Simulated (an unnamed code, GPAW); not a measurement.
# Geometry or basis: what sets the conductance of ethene-1,2-dithiol between two Ag chains, part 2 of 4

Aim: the conductance of ethene-1,2-dithiol between two Ag chains after relaxation, and whether geometry, basis or functional moves it most.

GPAW 26.7.0 and the unnamed code; unnamed-code plane waves; relaxation of the junction with the lead ends held; PAW set soft_1 (the session's first sound run).

So far. Step 2 (Relaxation): The relaxation lowered the energy of the cell by 0.298 eV.

**3. Plane waves, PBE**

A plane-wave run comes first: its basis does not favour the atoms, so it serves as the reference for the orbital bases.

This step: unnamed-code plane waves; Landauer transmission by layers, zero bias; PAW set soft_1 (unnamed code).

input.yaml

```yaml
crystal:
  lattice:
    - [9.4776996401, 0.0, 0.0]
    - [0.0, 9.0, 0.0]
    - [0.0, 0.0, 41.5959172106]
  atoms:
    - { symbol: Ag, position: [0.5, 0.5, 0.0319742919] }
    - { symbol: Ag, position: [0.5, 0.5, 0.0959228758] }
    - { symbol: Ag, position: [0.5, 0.5, 0.1598714597] }
    - { symbol: Ag, position: [0.5, 0.5, 0.2238200435] }
    - { symbol: Ag, position: [0.5, 0.5, 0.2877686274] }
    - { symbol: Ag, position: [0.5814051314, 0.5245461116, 0.3506537403] }
    - { symbol: Ag, position: [0.476725341, 0.5048754239, 0.4114052258] }
    - { symbol: S, position: [0.3422535808, 0.5004485691, 0.4608576698] }
    - { symbol: H, position: [0.6425189168, 0.5067172292, 0.4825385624] }
    - { symbol: C, position: [0.4269914793, 0.5027871422, 0.4969359301] }
    - { symbol: C, position: [0.5705277982, 0.5053592908, 0.5031624812] }
    - { symbol: H, position: [0.3549149656, 0.5025424432, 0.5175443475] }
    - { symbol: S, position: [0.6554092312, 0.5076644249, 0.5392235199] }
    - { symbol: Ag, position: [0.5206853637, 0.5055247314, 0.5886521435] }
    - { symbol: Ag, position: [0.4152592876, 0.5090766507, 0.6494394204] }
    - { symbol: Ag, position: [0.5, 0.5, 0.7122313726] }
    - { symbol: Ag, position: [0.5, 0.5, 0.7761799565] }
    - { symbol: Ag, position: [0.5, 0.5, 0.8401285403] }
    - { symbol: Ag, position: [0.5, 0.5, 0.9040771242] }
    - { symbol: Ag, position: [0.5, 0.5, 0.9680257081] }
kpoints:
  mp_grid: { grid: [1, 1, 2] }
hamiltonian:
  xc: pbe
  pseudopotentials: { kind: paw, paw: { folder: soft_1 } }
scf:
  occupations: { method: fermi_dirac, width: 0.1 }
output:
  transmission:
    leads: [[0, 1]]
    e_range: [-2, 2]
    de: 0.025
    kmesh: [1, 1]
    reduced_basis: true
  write_potential: true
  write_density: true
  volumetric_format: npy
  elf: true
```

Run with:

```
$ dft run input.yaml --threads 4 --pin off --max-ram 8192MiB --backend cpu --events-out ev --progress --plain --runs-dir out
```

Numbers of over 12 decimals in the logs are rounded to 6 here.

What it wrote:

```text
[...]
Crystal: 20 atoms, lattice volume = 3548.102 Å³
Basis set: ecut = 420 eV, 69267 PW (Γ)
Bands: 173, of which v1, the nominal top of the filled ones, is band 144 counted from 1 (143 counted from 0)
Symmetry: 1 space group operations
[...]
k-points: 2
[...]
SCF iter   1: F=—  HF=-108591.539658 eV  |F-HF|=—  |Δ(HF+E_count)|=         —  Δρ=1.62e-2  dr2=2.20e1  ethr=3.10e-3  ⟨swp⟩=9.0  Hψ=1735  notcnv=0  defer=4
[...]
SCF iter  16: F=-108586.981975 eV  HF=-108586.981975 eV  |F-HF|=5.38e-10  |Δ(HF+E_count)|=   5.34e-8  Δρ=1.01e-6  dr2=4.58e-8  ethr=3.47e-11  ⟨swp⟩=15.5  Hψ=1519  notcnv=0
[...]
SCF 1 converged in 16 iterations: F = -108586.981975 eV  dr2 = 4.58e-8
[...]
transmission: 52 of 312 steps passed
transmission: 104 of 312 steps passed
[...]
transmission: 312 of 312 steps passed
WARN: The output density's exchange-correlation potential varies sharply where the density is thin. Do not read a vacuum level from v_tot or v_xc, or from such a field of the output density. On a cell that repeats whose density bears no net charge and no dipole along the vacuum's axis use v_es (v_loc + v_h of the components); under efield.dipole_correction with no amplitude use v_es + v_field, which holds any externa [...]
SCF converged after 16 iterations
Free energy (F): -108586.981975 eV
[...]
Internal energy: -108586.647913 eV  (E = F + TS)
E sigma→0 (E₀):  -108586.814944 eV
Entropy (-TS):   -0.334061 eV (-16.703 meV/atom)
Fermi energy:    -3.361759 eV
[...]
--- Band table (eV) ---
  k-point 0: bands = [... 140 lower, -4.1506, -3.9433, -3.6876, -3.3697, -3.3557, -2.9787, -2.4430, -1.8923, ... 25 higher]
  k-point 1: bands = [... 140 lower, -4.1470, -3.9496, -3.6774, -3.3788, -3.3610, -2.9608, -2.4663, -1.8593, ... 25 higher]
--- Transmission ---
  basis      : 741 plane waves across, 52 finite elements along
  points     : 1, standing for a mesh of 1 x 1
  filling    : by the input's occupations and mesh, since the crystals that have channels conduct as metals do. If one of these is a semiconductor, that mesh has misplaced its level
  energies   : 161 from -2.000000 to 2.000000 eV about the Fermi level, 0.025000 eV apart; the leads are filled to 0.000000 eV, and channels, transmission and decay are at 0.000000 eV
  crystal 0  : Ag1, at the sites [0, 1], period 2.6600 Å, over 26.60 Å; its Hamiltonian steps by up to 19.3 meV
    offset         : up to 0.0000 Å between an atom of the period and one for which it stands
    filled         : 9.9 meV over the level at which it is neutral
    channels       : 1.000000e0 a spin
    conductance    : 9.0834e13 S/m² at 300 K; may be off by some 0.0 % by where its bands' edges are placed, 0.0 % from the distance to neutral
  junction   : crystal 0 to crystal 0, 0.70 to 39.63 Å
    transmission   : 8.800890e-2 a spin
    error estimate : 9.118109e-5 a spin from the reduction of the transverse basis, at the most 2.090261e-4 at -1.975000 eV
    conductance    : 5.6392e11 S/m² at 300 K (5.6392e11 on every other energy)
    error estimate : 0.0 % from the energy spacing and 0.0 % from band edges of the leads and from resonances (wavevectors taken as independent; lower de), 0.4 % from the reduction of the transverse basis, 1.4 % from the steps of its leads' Hamiltonians or their offsets (lay more layers), 2.8 % from the distance to neutral
    resistance     : 1.7623e0 Ω µm² beyond half of each lead's own
```

The job ended after 2.5 min (4 threads of Intel Xeon Platinum 8488C (Sapphire Rapids), shared host; peak memory 5.5 GiB; 6.9 min of CPU time).

The column dr2 measures how far the density is from self-consistency, as an energy; F and HF (Harris–Foulkes) agree once it is small.

This step gave:

| Quantity | Value |
| --- | --- |
| free energy | -108586.9820 eV |
| lead level | 0 eV from the Fermi level |
| transmission at the Fermi level (one spin) | 0.08801 |
| open channels of the lead at the Fermi level (one spin) | 1 |
| step of the potential along the lead | 19.3 meV |
| offset of the lead | 0 Å |
| filling of the lead less its bulk value, in size | 9.9 meV |
| conductance | 0.006208 G₀ |

One spin. The transmission, zone mean by energy, zero at the Fermi level:

```csv
energy (eV),"transmission, zone mean"
-2.000,0.165
-1.975,0.708
-1.900,7.8e-8
-1.800,2.4e-7
-1.700,0
-1.600,0
-1.500,0
-1.400,0
-1.300,0
-1.200,0
-1.100,3.5e-6
-1.000,2.9e-4
-0.900,6.7e-4
-0.800,0.00108
-0.700,0.00140
-0.600,0.00171
-0.500,0.00211
-0.400,0.00264
-0.300,0.00325
-0.200,0.00378
-0.100,0.00403
0.000,0.0880
0.100,0.00435
0.200,0.00406
0.300,0.00384
0.400,0.00370
0.500,0.00365
0.600,0.00368
0.700,0.00381
0.800,0.00401
0.900,0.00430
1.000,0.00467
1.100,0.00512
1.200,0.00565
1.300,0.00627
1.400,0.00696
1.500,0.00774
1.600,0.00859
1.700,0.00951
1.800,0.0105
1.900,0.0115
2.000,0.0124
```

One spin. The open channels, zone mean by energy, zero at the Fermi level:

```csv
energy (eV),"open channels, zone mean"
-2.000,3
-1.800,1
-1.600,0
-1.400,0
-1.200,0
-1.000,1
-0.800,1
-0.600,1
-0.400,1
-0.200,1
0.000,1
0.200,1
0.400,1
0.600,1
0.800,1
1.000,1
1.200,1
1.400,1
1.600,1
1.800,1
2.000,1
```

Crystal 0, spin -, k parallel (0, 0); distinct values, listed up to 1.5 1/Å. Table of Im kz of the slowest decaying states by energy, zero at the Fermi level:

```csv
energy (eV),decay 1 (Å⁻¹),decay 2 (Å⁻¹),decay 3 (Å⁻¹),decay 4 (Å⁻¹)
-2.000,0.584,0.775,0.775,1.34
-1.800,0.192,0.192,0.513,0.870
-1.600,0.196,0.281,0.281,0.431
-1.400,0.295,0.330,0.339,0.339
-1.200,0.186,0.369,0.383,0.383
-1.000,0.416,0.416,0.431,1.10
-0.800,0.443,0.443,0.484,1.13
-0.600,0.463,0.464,0.532,1.16
-0.400,0.479,0.480,0.574,1.16
-0.200,0.491,0.492,0.612,1.14
0.000,0.500,0.500,0.647,1.12
0.200,0.505,0.505,0.678,1.09
0.400,0.507,0.507,0.706,1.07
0.600,0.505,0.506,0.732,1.04
0.800,0.501,0.502,0.755,1.01
1.000,0.494,0.495,0.777,0.986
1.200,0.483,0.485,0.796,0.958
1.400,0.469,0.471,0.814,0.930
1.600,0.452,0.454,0.830,0.900
1.800,0.431,0.433,0.846,0.869
2.000,0.405,0.408,0.837,0.859
```

Crystal 0, spin -, k parallel (0, 0). The Re kz of states that move upwards by energy, zero at the Fermi level:

```csv
energy (eV),channel 1 (Å⁻¹),channel 2 (Å⁻¹),channel 3 (Å⁻¹)
-2.000,-0.107,-0.107,0.939
-1.800,1.08,-,-
-1.600,-,-,-
-1.400,-,-,-
-1.200,-,-,-
-1.000,0.193,-,-
-0.800,0.326,-,-
-0.600,0.415,-,-
-0.400,0.485,-,-
-0.200,0.543,-,-
0.000,0.593,-,-
0.200,0.637,-,-
0.400,0.677,-,-
0.600,0.714,-,-
0.800,0.748,-,-
1.000,0.779,-,-
1.200,0.809,-,-
1.400,0.837,-,-
1.600,0.864,-,-
1.800,0.890,-,-
2.000,0.915,-,-
```

The electrostatic potential energy of an electron (with the applied field's), less the Fermi level, planar mean oscillates, so the rows of the table below give means over windows of 2.6 Å about each position, cut where the curve ends. Its first 14 maxima inside the range that stand out by 2 % of the span (Å: eV): 2.6: 4.84, 5.3: 4.84, 7.9: 4.83, 10.5: 4.81, 13.3: 4.74, 15.7: 4.68, 18.2: 4.53, 19.9: 4.10, 21.7: 4.10, 23.4: 4.53, 25.9: 4.68, 28.3: 4.74, 31.1: 4.81, 33.7: 4.83. Its first 14 minima: 1.3: 3.83, 4.0: 3.84, 6.6: 3.81, 9.4: 3.84, 12.1: 3.74, 14.7: 3.79, 17.0: 3.66, 19.2: 3.65, 20.8: 3.09, 22.4: 3.65, 24.6: 3.66, 26.9: 3.79, 29.5: 3.74, 32.2: 3.84.

Electrostatic potential energy of an electron (with the applied field's), less the Fermi level, planar mean against z; means over each step:

```csv
z (Å),"electrostatic potential energy of an electron (with the applied field's), less the Fermi level, planar mean (eV)"
1.30,4.27
3.90,4.28
6.50,4.26
9.10,4.27
11.70,4.20
14.30,4.21
16.90,4.10
19.50,3.85
22.10,3.85
24.70,4.11
27.30,4.21
29.90,4.20
32.50,4.28
35.10,4.26
37.70,4.28
40.30,4.24
```

The valence density, planar mean oscillates, so the rows of the table below give means over windows of 2.6 Å about each position, cut where the curve ends. Its first 14 maxima inside the range that stand out by 2 % of the span (Å: e/Å³): 1.3: 0.226, 4.0: 0.224, 6.6: 0.227, 9.2: 0.223, 12.0: 0.226, 14.6: 0.228, 17.0: 0.222, 20.8: 0.0786, 24.6: 0.223, 27.0: 0.228, 29.6: 0.226, 32.4: 0.223, 35.0: 0.227, 37.6: 0.224. Its minima: 2.6: 0.0107, 5.3: 0.0107, 7.9: 0.0106, 10.7: 0.0108, 13.3: 0.0109, 15.9: 0.0125, 18.2: 0.0234, 23.4: 0.0235, 25.7: 0.0125, 28.3: 0.0110, 30.9: 0.0108, 33.7: 0.0106, 36.3: 0.0107, 39.0: 0.0107.

Table of valence density, planar mean by z; means over each step:

```csv
z (Å),"valence density, planar mean (e/Å³)"
1.30,0.0854
3.90,0.0854
6.50,0.0853
9.10,0.0855
11.70,0.0852
14.30,0.0859
16.90,0.0867
19.50,0.0497
22.10,0.0497
24.70,0.0867
27.30,0.0860
29.90,0.0853
32.50,0.0855
35.10,0.0853
37.70,0.0854
40.30,0.0899
```

Valence density in the ca plane at fractional y = 0.503, with atoms of Ag and S and H and C within 0.2 Å of it. It is the smooth field of the valence electrons, not physical close to the nuclei.

Ten steps, logarithmic in the rise over the least value, from '0' (0 e/Å³) to '9' (19 e/Å³), each cell a mean:
```
00000000000000000000000000000000000000000000
00000000000000000000000000000000000000000000
00000000000000000000000000000000000000000000
00000000000000000000000000000000000000000000
00000000000000000000000000000000011000000000
00000000000000000000000000000000122210000000
00000000000011000000000000001001234321000000
00000000001233210000000000123222333332100000
00001110012577521000000000145444432332222110
11113432114799731112210000134544443332466421
42146875223798631246531000023444322223699741
52258996312465422479863100013553211113799842
42247986211122111489973211224543100012578632
21125653100000001368753233344444210001244311
10011221000000000134432343444454310000011111
00000000000000000011112332343334310000000000
00000000000000000000001333432112100000000000
00000000000000000000001233321000000000000000
00000000000000000000000111110000000000000000
00000000000000000000000000000000000000000000
00000000000000000000000000000000000000000000
00000000000000000000000000000000000000000000
00000000000000000000000000000000000000000000
00000000000000000000000000000000000000000000
```
Columns run along c (16.0 Å, from fractional 0.24 to 0.63 of the cell), rows up along a (9.5 Å). Atoms in or near the plane, at fractional coordinates: Ag at (0.29, 0.50), Ag at (0.35, 0.58), Ag at (0.41, 0.48), S at (0.46, 0.34), H at (0.48, 0.64), C at (0.50, 0.43), C at (0.50, 0.57), H at (0.52, 0.35), S at (0.54, 0.66), Ag at (0.59, 0.52).

ELF in the ca plane at fractional y = 0.503, with atoms of Ag and S and H and C within 0.2 Å of it. It is the smooth field of the valence electrons, not physical close to the nuclei.

Values in units of 1e-1, 13 rows by 16 columns, each cell a mean:
```
0.2 0.2 0.1 0.0 0.0 0.0 0.0 0.2 1.0 0.3 0.0 0.0 0.0 0.0 0.0 0.0
0.6 0.7 0.4 0.1 0.0 0.0 0.0 1.6 5.0 2.2 0.1 0.0 0.0 0.0 0.0 0.1
1.2 1.3 0.8 0.2 0.0 0.8 0.7 2.8 8.6 5.5 0.3 0.1 0.1 0.1 0.2 0.3
2.0 1.8 1.2 0.6 0.2 4.8 7.1 3.3 8.0 6.9 1.0 0.8 0.5 0.6 0.6 0.9
4.0 3.4 1.5 1.5 0.8 5.1 9.7 6.5 3.1 6.4 2.3 2.0 1.3 1.8 1.2 1.8
5.3 4.3 2.1 3.5 1.9 1.6 6.4 4.5 6.7 5.4 4.9 3.5 1.9 2.3 1.7 3.9
3.1 2.8 3.0 6.4 2.9 3.2 5.4 6.5 1.7 2.5 5.6 3.7 2.7 4.0 2.0 5.5
2.2 2.0 2.5 4.5 4.9 6.5 6.0 6.7 3.9 1.2 2.8 2.0 3.6 6.3 2.2 3.1
1.4 1.1 1.4 1.8 6.0 2.5 6.0 8.9 7.4 0.4 1.2 1.4 2.5 3.9 1.6 1.6
0.4 0.4 0.6 0.5 5.5 9.0 4.7 3.9 5.6 0.1 0.4 0.9 1.6 1.8 1.1 0.9
0.1 0.1 0.1 0.1 3.4 8.1 4.1 0.1 0.4 0.0 0.1 0.5 1.1 1.1 0.7 0.3
0.0 0.0 0.0 0.0 1.0 3.7 1.9 0.0 0.0 0.0 0.0 0.2 0.5 0.6 0.3 0.1
0.0 0.0 0.0 0.0 0.1 0.5 0.2 0.0 0.0 0.0 0.0 0.0 0.1 0.1 0.0 0.0
```
Columns run along c (16.0 Å, from fractional 0.34 to 0.72 of the cell), rows up along a (9.5 Å). Atoms in or near the plane, at fractional coordinates: Ag at (0.35, 0.58), Ag at (0.41, 0.48), S at (0.46, 0.34), H at (0.48, 0.64), C at (0.50, 0.43), C at (0.50, 0.57), H at (0.52, 0.35), S at (0.54, 0.66), Ag at (0.59, 0.52), Ag at (0.65, 0.42), Ag at (0.71, 0.50).

Electrostatic potential energy in the ca plane at fractional y = 0.503, with atoms of Ag and S and H and C within 0.2 Å of it. With pseudopotentials it is smooth inside the atoms' cores, unlike the true potential.

Ten even steps from '0' (-36 eV) to '9' (2 eV), each cell a mean:
```
99999999999999999999999999999999999999999999
99999999999999999999999999999999999999999999
99999999999999999999999999999999999999999999
99999999999999999999999999999999999999999999
99999999999999999999999999999999999999999999
99999999999999999999998778999999999999999999
99899999999999999899984114799999999999999999
75468999999999997368860000589999999999999999
41114899999999985023340000587778999999999998
23522788778899998510023003762125899999999864
22323785213689999710027778731422699999998511
52236862241389999741268999722741688645788326
87788861472278888500379999841113784111378414
99999973121476435200078999985447872274168731
99999997435761000300126999998889973242278887
99999999888850000466404899999999986212589999
99999999999961001689878999999999998777899999
99999999999986436899999999999999999999999999
99999999999999999999999999999999999999999999
99999999999999999999999999999999999999999999
99999999999999999999999999999999999999999999
99999999999999999999999999999999999999999999
99999999999999999999999999999999999999999999
99999999999999999999999999999999999999999999
```
Columns run along c (16.0 Å, from fractional 0.34 to 0.72 of the cell; values clipped at the 3rd and 97th percentile), rows up along a (9.5 Å). Atoms in or near the plane, at fractional coordinates: Ag at (0.35, 0.58), Ag at (0.41, 0.48), S at (0.46, 0.34), H at (0.48, 0.64), C at (0.50, 0.43), C at (0.50, 0.57), H at (0.52, 0.35), S at (0.54, 0.66), Ag at (0.59, 0.52), Ag at (0.65, 0.42), Ag at (0.71, 0.50).

T at the Fermi level is 0.0880 of 1 open channels a spin.

(Continued in part 3 of 4.)

[Logs are printed without paths, hosts, clocks, repeated set-up lines and the standing remarks that a program may print on its own settings, such as how far it seeks lower states.]

[Hosts, paths, dates, database ids (printed as entryN), source tags and the programs' standing remarks are cut or masked in the printed files.]
